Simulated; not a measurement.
# Relaxing random wurtzite alloy of AlN and GaN (72 atoms), part 2 of 2

How does random wurtzite alloy of AlN and GaN (72 atoms) relax, and what do bonds, charges and levels look like afterwards?

Kohn-Sham DFT, PBE, PAW (set soft_1), plane waves.

The cell: 32 Ga, 36 N and 4 Al. The host structure and its lattice constant were typed by rule, without a check against the phase diagram. Sampling is at Γ alone, for a cell whose shortest periodic width is 8 Å.

So far. Step 3 (Relaxation): The relaxation changed the energy by -15.4 meV/atom, and atoms moved by 0.043 Å r.m.s., 0.078 Å at most.

## Step 5: Single point at the relaxed geometry

The electronic structure is read at the final geometry, in a run of its own.

File input.yaml:

```yaml
crystal:
  lattice:
    - [9.5412, 0.0, 0.0]
    - [-4.7706, 8.26292, 0.0]
    - [0.0, 0.0, 10.3248]
  atoms:
    - { symbol: Ga, position: [0.00096, 0.00089, 0.99864] }
    - { symbol: "N", position: [0.11114, 0.22317, 0.06106] }
    - { symbol: Ga, position: [0.11118, 0.22308, 0.2499] }
    - { symbol: "N", position: [0.00064, 0.00087, 0.31158] }
    [... 62 atom lines left out ...]
    - { symbol: Ga, position: [0.77821, 0.88964, 0.24982] }
    - { symbol: "N", position: [0.6667, 0.66722, 0.3108] }
    - { symbol: Ga, position: [0.66588, 0.6671, 0.49963] }
    - { symbol: "N", position: [0.77789, 0.88953, 0.56103] }
    - { symbol: Ga, position: [0.77869, 0.89019, 0.74961] }
    - { symbol: "N", position: [0.66604, 0.66689, 0.81067] }
kpoints:
  mp_grid: { grid: [1, 1, 1] }
hamiltonian:
  xc: pbe
  pseudopotentials: { kind: paw, paw: { folder: soft_1 } }
scf:
  occupations: { method: fixed }
output:
  forces: true
  stress: true
  populations: intrinsic
  dos:
    method: { smearing: { sigma: 0.08 } }
    de: 0.1
    projected: { site_lists: { Al: [Al], Ga: [Ga], "N": ["N"] } }
  eigenvalues: true
  write_density: true
  write_potential: true
  volumetric_format: npy
  elf: true
```

On the command line:

```console
dft run input.yaml --threads 4 --pin off --max-ram 8192MiB --backend cpu --events-out ev --progress --plain --runs-dir out
```

Numbers of over 12 decimals in the logs are rounded to 6 here.

The program printed:

```text
[...]
Crystal: 72 atoms, lattice volume = 813.988 Å³
Basis set: ecut = 420 eV, 15863 PW (Γ), exchange–correlation on 128×128×144 points (8 copies of the dense FFT grid, shifted against one another)
Bands: 376, of which v1, the nominal top of the filled ones, is band 304 counted from 1 (303 counted from 0)
Symmetry: 1 space group operations
[...]
k-points: 1
[...]
SCF iter   1: F=—  HF=-137094.405479 eV  |F-HF|=—  |Δ(HF+E_count)|=         —  Δρ=1.19e-1  dr2=1.05e2  ethr=3.10e-3  ⟨swp⟩=4.0  Hψ=1055  notcnv=0  defer=68
[...]
SCF iter  11: F=-137064.927552 eV  HF=-137064.927552 eV  |F-HF|=2.72e-8  |Δ(HF+E_count)|=   2.75e-7  Δρ=2.21e-6  dr2=3.22e-8  ethr=1.64e-11  ⟨swp⟩=14.0  Hψ=2972  notcnv=0
SCF 1 converged in 11 iterations: F = -137064.927552 eV  dr2 = 3.22e-8
[...]
SCF converged after 11 iterations
Free energy (F): -137064.927552 eV
[...]
Internal energy: -137064.927552 eV  (E = F + TS)
E sigma→0 (E₀):  -137064.927552 eV
Fermi energy:    9.502802 eV
[...]
--- Forces (eV/Å), atoms counted from 1 ---
  atom   1  Ga     0.00677780     0.01320789     0.00621002
  atom   2  N     -0.01417822    -0.01447601     0.00790226
  atom   3  Ga    -0.00967364     0.00778919    -0.01074259
  atom   4  N     -0.00305119    -0.01554236     0.01545284
  atom   5  Ga     0.00729685     0.00864254     0.00139098
  atom   6  N     -0.00983605    -0.02101883    -0.00956848
  atom   7  Al    -0.00706014     0.00961803     0.02315921
  atom   8  N     -0.00050440     0.01331233    -0.01094736
  atom   9  Ga     0.00759395    -0.00559924    -0.02024060
  atom  10  N     -0.01246340     0.00249025     0.01924015
  atom  11  Ga    -0.00146858    -0.01511550    -0.01280118
  atom  12  N      0.00373742     0.00366158     0.00686674
  atom  13  Ga     0.00429140    -0.00892222     0.01027523
  atom  14  N      0.00205577     0.00967373    -0.02184075
[...]
atom  71  Ga    -0.00350268     0.01022763     0.00220857
  atom  72  N      0.01456851     0.00139554     0.00576010
  max |Σ_I F_I| component: 5.21e-5 eV/Å
--- Stress (GPa, compression-positive) ---
        5.864247      -0.000896       0.005837
       -0.000895       5.872778      -0.007056
        0.005837      -0.007056       4.603763
  P = ⅓ Tr σ = 5.4469 GPa (54.469 kbar)
--- Band table (eV) ---
[...]
--- intrinsic populations: 72 sites ---
  site symbol       q [e]
     0     Ga     12.1952
     1      N      5.8123
     2     Ga     12.1920
[...]
71      N      5.8069
  spilling = -0.000000 (of n_electrons = 608.000000)
```

Elapsed: 13 s, on 4 threads of Arm Neoverse V2, shared host; peak memory 1.2 GiB; 49 s of CPU time.

Read from the output:

```
free energy                                      : -137064.9276 eV
free energy per atom                             : -1903.6795 eV/atom
SCF cycles                                       : 11
pressure                                         : 5.447 GPa
r.m.s. force component                           : 0.0104 eV/Å
longest force                                    : 0.04445 eV/Å
Fermi energy                                     : 9.503 eV
gap (highest filled to lowest empty level) : 2.115 eV
```

Intrinsic-atomic-orbital charges by element:

| element | coordination | atoms | mean charge (e) | spread | least | most |
| --- | --- | --- | --- | --- | --- | --- |
| Al | all | 4 | 1.11 | 0.0019 | 1.11 | 1.12 |
| Ga | all | 32 | 0.807 | 0.0024 | 0.802 | 0.811 |
| N | all | 36 | -0.841 | 0.0411 | -0.948 | -0.807 |

Charge against the make-up of the first shell:

| Al neighbours of N | atoms | mean charge (e) |
| --- | --- | --- |
| 0 | 22 | -0.81 |
| 1 | 12 | -0.879 |
| 2 | 2 | -0.947 |

Density of states as counts of states in windows of 1 eV (from the Fermi level), total and the larger projections:

| from (eV) | to (eV) | total | N p | Ga p | Ga s | N s |
| --- | --- | --- | --- | --- | --- | --- |
| -10 | -8 | 0.0 | 0.0 | 0.0 | 0.0 | 0.0 |
| -8 | -7 | 1.2 | 0.6 | 0.2 | 0.3 | 0.0 |
| -7 | -6 | 9.3 | 5.3 | 0.5 | 3.3 | 0.0 |
| -6 | -5 | 46.0 | 25.7 | 4.4 | 11.2 | 2.8 |
| -5 | -4 | 22.5 | 13.7 | 6.2 | 0.5 | 0.7 |
| -4 | -3 | 17.3 | 11.1 | 1.5 | 2.0 | 1.7 |
| -3 | -2 | 40.0 | 30.9 | 6.7 | 0.6 | 0.3 |
| -2 | -1 | 53.0 | 43.8 | 7.0 | 0.4 | 0.1 |
| -1 | 0 | 25.4 | 23.1 | 1.5 | 0.0 | 0.0 |
| 0 | 1 | 1.2 | 1.1 | 0.0 | 0.0 | 0.0 |
| 1 | 2 | 0.2 | 0.0 | 0.0 | 0.1 | 0.1 |
| 2 | 3 | 1.8 | 0.0 | 0.0 | 0.8 | 0.9 |
| 3 | 4 | 0.0 | 0.0 | 0.0 | 0.0 | 0.0 |
| 4 | 5 | 35.0 | 3.9 | 12.7 | 5.9 | 8.8 |

The curve was stored every 0.100 eV, coarse against its broadening of 0.08 eV, so these counts are rough.

With fixed occupations the program's Fermi level is the highest filled level; weight inside the gap is the broadening of levels at its edges.

Between -16 and -10 eV lie 392 more states.

The levels nearest the highest filled one (over half full), pooled over k-points and spins:

| level less the highest filled one (eV) | occupation |
| --- | --- |
| -0.514 | 2 |
| -0.499 | 2 |
| -0.496 | 2 |
| -0.028 | 2 |
| -0.0073 | 2 |
| 0 | 2 |
| 2.11 | 0 |
| 4.34 | 0 |
| 4.40 | 0 |
| 4.43 | 0 |
| 4.86 | 0 |
| 4.87 | 0 |

ELF in the ac plane at fractional y = 0.000, with atoms of Ga and N and Al within 0.2 Å of it. It is the smooth field of the valence electrons, not physical close to the nuclei.

Ten even steps from '_' (0.02) to '@' (0.87), each cell a mean:
```
____::::--==--..______..------::..______::::--::::..__
::::::..____..==####**--..____..::::::::::..____..::::
####++..__..==%%@@@@@@**::____--**##%%##++::____--**##
**%%##--..::**%%**==%%%%==..::**%%##++%%##==..::++%%##
..##%%==..::**%%++::##%%==..::**@@==..##%%==..::**%%==
##%%##--::::==%%%%%%%%**--::::==%%%%##%%##--::::==%%%%
****--::::::::==++++++--::::::::==****++--::::::::==**
........::....__......................................
____..::==--::..______..::----::________..::==--::____
....::++****==::......::++****==::......--++****==::..
__..::**####==::..__..::++##**==::..__..::**####==::..
..__::==**++--..______::==**++--..______::==**++--..__
____::::::::::..______::::::::::..______::::--::::..__
::::::..____..::::::::::..____..::::::::::..____..::::
%%##++::____--**##%%##++::____--**##%%##++::____--**##
++%%%%==..::**%%##++%%##==..::**%%##++%%##==..::**%%##
..##%%==..::**@@==..##%%==..::**%%==..##%%==..::**@@++
##%%##--::::==%%%%##%%##--::::==%%%%##%%##--::::==%%%%
**++--::::::::==****++--::::..::==****++--::::::::==**
......................................................
____..::==--::..______..--==--::________..::==--::____
....::++******--..__::++**##**==::......--++****==::..
__..::**##%%%%++____::**%%%%##==::..__..::**####==::..
..__::==##%%##--__..__++%%##**--..______::==**++--..__
```
Columns run along a (9.5 Å), rows up along c (10.3 Å). Atoms in or near the plane, at fractional coordinates: Ga at (0.00, 0.00), N at (0.00, 0.31), Ga at (0.00, 0.50), N at (0.00, 0.81), Al at (0.33, 0.00), N at (0.33, 0.31), Ga at (0.33, 0.50), N at (0.33, 0.82), Ga at (0.67, 0.00), N at (0.67, 0.31), Ga at (0.67, 0.50), N at (0.67, 0.81).

Electrostatic potential energy in the ac plane at fractional y = 0.000, with atoms of Ga and N and Al within 0.2 Å of it. With pseudopotentials it is smooth inside the atoms' cores, unlike the true potential.

Values in eV, 13 rows by 16 columns, each cell a mean:
```
 21   4  11   9  -1   6  -1   9  11   4  21  14   6  12   6  14
 -7  10  12  12   4 -12   3  12  12   9  -8  -2  12  12  12  -1
-29   3   5   6  -7 -29  -8   7   5   3 -29 -21   7   4   7 -21
  7   9   3   4  10   9  10   4   3   9   8   9   7   2   7   9
 11  12  11  12  12  11  12  12  11  12  11  11  12  11  12  11
 12   6  11  10   5  13   5  10  11   6  11   8   8  11   8   8
 35   5  11   8  15  37  15   8  11   5  36  27   4  11   4  27
  5   8  12  11   6   5   6  11  12   7   5   5  10  12  10   5
-25   5  10  11  -5 -27  -5  11  10   5 -25 -17  10  10  10 -17
-12   6   1   4   1 -14   2   4   2   6 -12  -6   6   0   6  -5
 12  11   7   8  12  12  12   9   8  11  12  12  10   7  10  12
  6  10  12  12   8   3   8  12  12  10   5   6  11  12  11   7
 29   5  10   8  -1  15  -1   8  10   5  29  21   5  11   5  21
```
Columns run along a (9.5 Å; values clipped at the 3rd and 97th percentile), rows up along c (10.3 Å). Atoms in or near the plane, at fractional coordinates: Ga at (0.00, 0.00), N at (0.00, 0.31), Ga at (0.00, 0.50), N at (0.00, 0.81), Al at (0.33, 0.00), N at (0.33, 0.31), Ga at (0.33, 0.50), N at (0.33, 0.82), Ga at (0.67, 0.00), N at (0.67, 0.31), Ga at (0.67, 0.50), N at (0.67, 0.81).

Mean intrinsic-atomic-orbital charges: Al +1.11, Ga +0.81, N -0.84 e. The charge on N changes by -0.069 e for each Al neighbour that takes the place of another kind, on average.

Local excerpt of 10 atoms (numbers count through the whole input) about N48, picked at random; x, y, z are measured from there.

| atom | x | y | z | distance (Å) | bonds | intrinsic-atomic-orbital charge (e) |
| --- | --- | --- | --- | --- | --- | --- |
| N48 | 0.00 | 0.00 | 0.00 | 0.00 | 4 | -0.88 |
| Al15 | -1.54 | -0.90 | -0.62 | 1.89 | 4 | 1.11 |
| Ga47 | 0.03 | 1.85 | -0.62 | 1.95 | 4 | 0.80 |
| Ga39 | 1.62 | -0.90 | -0.63 | 1.95 | 4 | 0.80 |
| Ga41 | 0.03 | 0.03 | 1.95 | 1.95 | 4 | 0.80 |
| N14 | -1.51 | -0.87 | -2.52 | 3.06 | 4 | -0.95 |
| N16 | -1.51 | -2.70 | -0.03 | 3.10 | 4 | -0.95 |
| N24 | -3.10 | 0.00 | -0.01 | 3.10 | 4 | -0.88 |
| N46 | 0.04 | 1.82 | -2.57 | 3.15 | 4 | -0.88 |
| N38 | 1.59 | -0.87 | -2.59 | 3.16 | 4 | -0.88 |

The column of bonds counts only the pairs N-Ga within 2.38 Å, N-Al within 2.33 Å; other neighbours, such as metal atoms beside each other in a compound, aren't counted, and periodic images can show an atom twice.

## Step 6: Outcome

| Property | Result |
| --- | --- |
| energy change in the relaxation | -15.44 meV/atom |
| r.m.s. displacement | 0.0435 Å |
| largest displacement | 0.0781 Å |
| free energy per atom | -1903.6795 eV/atom |
| density | 5.8 g/cm³ |
| pressure | 5.447 GPa |
| r.m.s. force component | 0.0104 eV/Å |
| gap (highest filled to lowest empty level) | 2.115 eV |
| wall time of the 3 DFT runs | 46 s |

**Reading.** Relaxation lowers the energy by 15.4 meV/atom and moves atoms by 0.043 Å r.m.s.; the r.m.s. force component goes from 0.47 to 0.010 eV/Å. By the final cutoffs no bond was broken or made. From the first step to the last the energy fell by 1.112 eV, and the largest move was 0.08 Å (N42, with 1 other atom within 2 % of it). The N-Al bonds change most in mean length: from 1.943 Å (spread 0.022) to 1.895 Å (spread 0.004). With the cutoffs above, all Al atoms have 4, all Ga atoms have 4 and all N atoms have 4 bonded neighbours. Between filled and empty levels lie 2.11 eV at Γ alone; the mesh holds the band edges only if they fold onto it, so the gap at this level can be narrower or closed, while semilocal functionals tend to narrow gaps against experiment.

**Limits.** The pressure of 5.4 GPa shows the cell to be compressed for this functional.

[Logs are printed without paths, hosts, clocks, repeated set-up lines and the standing remarks that a program may print on its own settings, such as how far it seeks lower states.]

[Hosts, paths, dates, database ids (printed as entryN), source tags and the programs' standing remarks are cut or masked in the printed files.]
